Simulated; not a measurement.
# AlAs (honeycomb monolayer): the gap up the ladder of methods, part 2 of 2

Aim: the gap of AlAs (honeycomb monolayer) at several levels of theory on one structure, with the time that each takes.

Density functionals, hybrids and G0W0, plane waves, PAW. Known limits of the many-body steps: finite bands, screening cutoff and k mesh; no spin-orbit coupling in G0W0; screening cutoff under 40 eV in some runs.

So far. Step 5 (PBE0 on the 3×3×1 mesh): Over mesh and listed points the gap is 3.249 eV, from k = (0.333, 0.333, 0.000) to k = Γ. The least direct gap found is 3.532 eV, at k = (0.333, 0.333, 0.000). PBE0 against HSE06: 3.249 − 2.541 = +0.708 eV, with the same mesh, files and cutoff, and both edges at the same k points. Step 6 (G0W0@PBE, 6×6×1 mesh, 666 empty bands, screening to 90 …): Over 6 of 7 irreducible mesh points the G0W0 gap is 3.178 eV, from k = (0.333, 0.333, 0.000) to k = Γ.

In doubt: masses and optical values from hybrid runs of this build are listed as unsure, which bears on the screening that GW takes from such a start.

**7. G0W0@HSE06, 6×6×1 mesh, 309 empty bands, screening to 54 eV, PAW set soft_1 files**

This step: G0W0 on HSE06, plane waves, PAW; PAW set soft_1.

File input.yaml:

```yaml
crystal:
  lattice:
    - [4.0571401681, 0.0, 0.0]
    - [-2.0285700841, 3.5135864523, 0.0]
    - [0.0, 0.0, 24.1]
  atoms:
    - { symbol: Al, position: [0.3333333333, 0.6666666667, 0.4909460612] }
    - { symbol: As, position: [0.6666666667, 0.3333333333, 0.5090539388] }
  periodic: [true, true, false]
kpoints:
  mp_grid: { grid: [6, 6, 1] }
hamiltonian:
  xc: hse06
  pseudopotentials: { kind: paw, paw: { folder: soft_1 } }
scf:
  occupations: { method: fixed }
gw:
  n_empty_bands: 309
  ecut_chi: 54.0
  qp_bands: [v2, c2]
  qp_kpoints: band_edges
  screening: { model: contour_deformation }
```

The run is started by

```bash
dft run input.yaml --threads 8 --pin off --max-ram 17510MiB --backend cpu --events-out ev --progress --plain --runs-dir out
```

Numbers of over 12 decimals in the logs are rounded to 6 here.

The log of the run:

```text
[...]
Crystal: 2 atoms, lattice volume = 343.548 Å³
Basis set: ecut = 420 eV, 6681 PW (Γ)
Bands: 13, of which v1, the nominal top of the filled ones, is band 9 counted from 1 (8 counted from 0)
Symmetry: 6 space group operations
[...]
k-points: 7 of 36 (time reversal used)
[...]
1    10     -2.1616    -6.1490    -2.8206    -9.5528  0.7796    -1.5697    -1.5785  root
     1    11     -1.0555    -4.0815    -2.5338    -7.0682  0.8020    -0.5974    -0.6025  root
[...]
6     8     -9.1101   -14.9694     2.0871   -12.4873  0.7071    -9.5122    -9.5050  root
     6     9     -5.6135   -13.8584     1.0825   -12.2786  0.7557    -6.1169    -6.1108  root
     6    10     -2.7620    -4.9564    -2.9312    -8.3421  0.7650    -2.3024    -2.3076  root
     6    11      0.1096    -3.0395    -2.9557    -6.3492  0.7744     0.4689     0.4635  root
[key lines of the parts left out:]
Free energy (F): -5395.227671 eV
Fermi energy:    -5.613547 eV
```

Run time: 2.9 min. Hardware: 8 threads of Arm Neoverse V1, shared host; peak memory 2.1 GiB.

This step gave:

| Property | Result |
| --- | --- |
| bands summed | 318 |
| plane waves in the screening matrix | 335 |
| G0W0 gap over the corrected points | 3.700 eV |
| k of the valence top | 0.3333, 0.3333, 0 |
| k of the conduction bottom | 0, 0, 0 |
| starting gap on the mesh | 2.513 eV |
| Z at the valence top | 0.7557 |
| Z at the conduction bottom | 0.7847 |
| least direct G0W0 gap over the corrected points | 3.803 eV |

Over 6 of 7 irreducible mesh points the G0W0 gap is 3.700 eV, from k = (0.333, 0.333, 0.000) to k = Γ. The HSE06 gap of this run on the mesh is 2.513 eV. The two states that bound the G0W0 gap lie that far apart at the start, so the correction of the gap is 3.700 − 2.513 = +1.187 eV. G0W0@HSE06 against G0W0@PBE with 318 bands (a further run, in the table below): 3.700 − 3.143 = +0.557 eV, with the same mesh, files and cutoffs, and both edges at the same k points.

**8. The ladder**

Each gap is the least one over the points named; times are wall times on shared hosts, not benchmarks. A G0W0 time includes the run's own self-consistent start. Runs with listed points see these and the mesh alone, so an edge that moves elsewhere is missed. Rows marked * are further runs, not shown as steps, whose inputs differ from the G0W0 step on the same start in the columns given; solver thresholds can differ too.

```
     level   mesh       files, cutoff  bands summed, screening                          points  gap (eV)            valence top  conduction bottom  least direct gap (eV)     time
       PBE  6×6×1  soft_1 PAW, 420 eV                        -                   mesh and path     1.698  (0.333, 0.333, 0.000)                  Γ                  2.160    1.7 s
   PBE+SOC  6×6×1  soft_1 PAW, 420 eV                        -                   mesh and path     1.699  (0.333, 0.333, 0.000)                  Γ                  2.151    8.8 s
     HSE06  3×3×1  soft_1 PAW, 420 eV                        -          mesh and listed points     2.541  (0.333, 0.333, 0.000)                  Γ                  2.826    8.3 s
      PBE0  3×3×1  soft_1 PAW, 420 eV                        -          mesh and listed points     3.249  (0.333, 0.333, 0.000)                  Γ                  3.532    8.6 s
 G0W0@PBE*  6×6×1  soft_1 PAW, 420 eV               118, 27 eV  6 of 7 irreducible mesh points     3.071  (0.333, 0.333, 0.000)                  Γ                  3.226     11 s
 G0W0@PBE*  6×6×1  soft_1 PAW, 420 eV               318, 54 eV  6 of 7 irreducible mesh points     3.143  (0.333, 0.333, 0.000)                  Γ                  3.309     55 s
  G0W0@PBE  6×6×1  soft_1 PAW, 420 eV               675, 90 eV  6 of 7 irreducible mesh points     3.178  (0.333, 0.333, 0.000)                  Γ                  3.409  4.6 min
 G0W0@PBE*  6×6×1  soft_1 PAW, 420 eV             1232, 135 eV  6 of 7 irreducible mesh points     3.180  (0.333, 0.333, 0.000)                  Γ                  3.467   23 min
 G0W0@PBE*  3×3×1  soft_1 PAW, 420 eV               318, 54 eV   all 3 irreducible mesh points     2.815  (0.333, 0.333, 0.000)                  Γ                  2.950     18 s
G0W0@HSE06  6×6×1  soft_1 PAW, 420 eV               318, 54 eV  6 of 7 irreducible mesh points     3.700  (0.333, 0.333, 0.000)                  Γ                  3.803  2.9 min
```

**9. Outcome**

```
PBE, over mesh and path                                          : 1.698 eV
PBE+SOC, over mesh and path                                      : 1.699 eV
HSE06, over mesh and listed points                               : 2.541 eV
PBE0, over mesh and listed points                                : 3.249 eV
G0W0@PBE (675 bands, 6×6×1), over 6 of 7 irreducible mesh points : 3.178 eV
G0W0@HSE06, over 6 of 7 irreducible mesh points                  : 3.700 eV
known limits                                                     : finite bands, screening cutoff and k mesh; no spin-orbit coupling in G0W0; screening cutoff under 40 eV in some runs
```

The rows run from 1.698 eV (PBE) to 3.700 eV (G0W0@HSE06). They differ in mesh, bands and screening cutoff of G0W0 and the points over which the gap was sought as well as in level, so only pairs that share these are like for like. PBE+SOC against PBE: 1.699 − 1.698 = +0.001 eV, with the same mesh, set of files (read in its fully relativistic form for the spin-orbit run) and cutoff, and both edges at the same k points. PBE0 against HSE06: 3.249 − 2.541 = +0.708 eV, with the same mesh, files and cutoff, and both edges at the same k points. G0W0@HSE06 against G0W0@PBE with 318 bands: 3.700 − 3.143 = +0.557 eV, with the same mesh, files and cutoffs, and both edges at the same k points. G0W0@PBE (675 bands, 6×6×1) moves the gap of its own start on the mesh by 3.178 − 1.698 = +1.480 eV, between the same two levels. Both edges that PBE shows over mesh and path lie at k points where levels were corrected. Levels at other points were not corrected, so a lower G0W0 gap elsewhere in the zone is not ruled out. G0W0@HSE06 moves the gap of its own start on the mesh by 3.700 − 2.513 = +1.187 eV, between the same two levels. Both edges that HSE06 shows over mesh and listed points lie at k points where levels were corrected. Levels at other points were not corrected, so a lower G0W0 gap elsewhere in the zone is not ruled out. What spin-orbit coupling does to the G0W0 levels was not computed, so no sum with the G0W0 gap is formed. For G0W0@PBE: from 118 bands and 27 eV to 1232 bands and 135 eV the gap moves by 3.180 − 3.071 = +0.109 eV (rung by rung 3.071, 3.143, 3.178, 3.180 eV); bands and screening cutoff rise together, so their parts are not told apart. A line in one over the bands through the two highest rungs gives 3.180 + (3.180 − 3.178) × 675 / (1232 − 675) = 3.182 eV, and through the pair below 3.178 + (3.178 − 3.143) × 318 / (675 − 318) = 3.209 eV. The two agree within 0.03 eV and the same two states bound the gap in each rung, so 3.182 eV is taken as an estimate of the limit on this mesh. The other G0W0 rows are shown at one basis each (318 bands), so their distance from the limit is not known here. With the 3×3×1 mesh in place of the 6×6×1 mesh and all else as in the G0W0@PBE row with 318 bands, the gap differs by 2.815 − 3.143 = −0.328 eV, and that of the start by 1.684 − 1.698 = −0.014 eV. The G0W0 runs are scalar-relativistic. G0W0 is shown with one set of atomic data (soft_1 PAW), so the error from the files is not known here. A screening cutoff under 40 eV is crude: G0W0@PBE with 118 bands at 27 eV.

[Paths, hosts, dates, memory and timing lines, banners, echoed tables and standing remarks are left out of the program output.]

[Logs are printed without paths, hosts, clocks, repeated set-up lines and the standing remarks that a program may print on its own settings, such as how far it seeks lower states.]

[Runs of the session that timed out or met a known fault of the program may be left out.]

[Cells called generated may have been cut or substituted from an entry of the Crystallography Open Database or the Materials Project.]

[Hosts, paths, dates, database ids (printed as entryN), source tags and the programs' standing remarks are cut or masked in the printed files.]
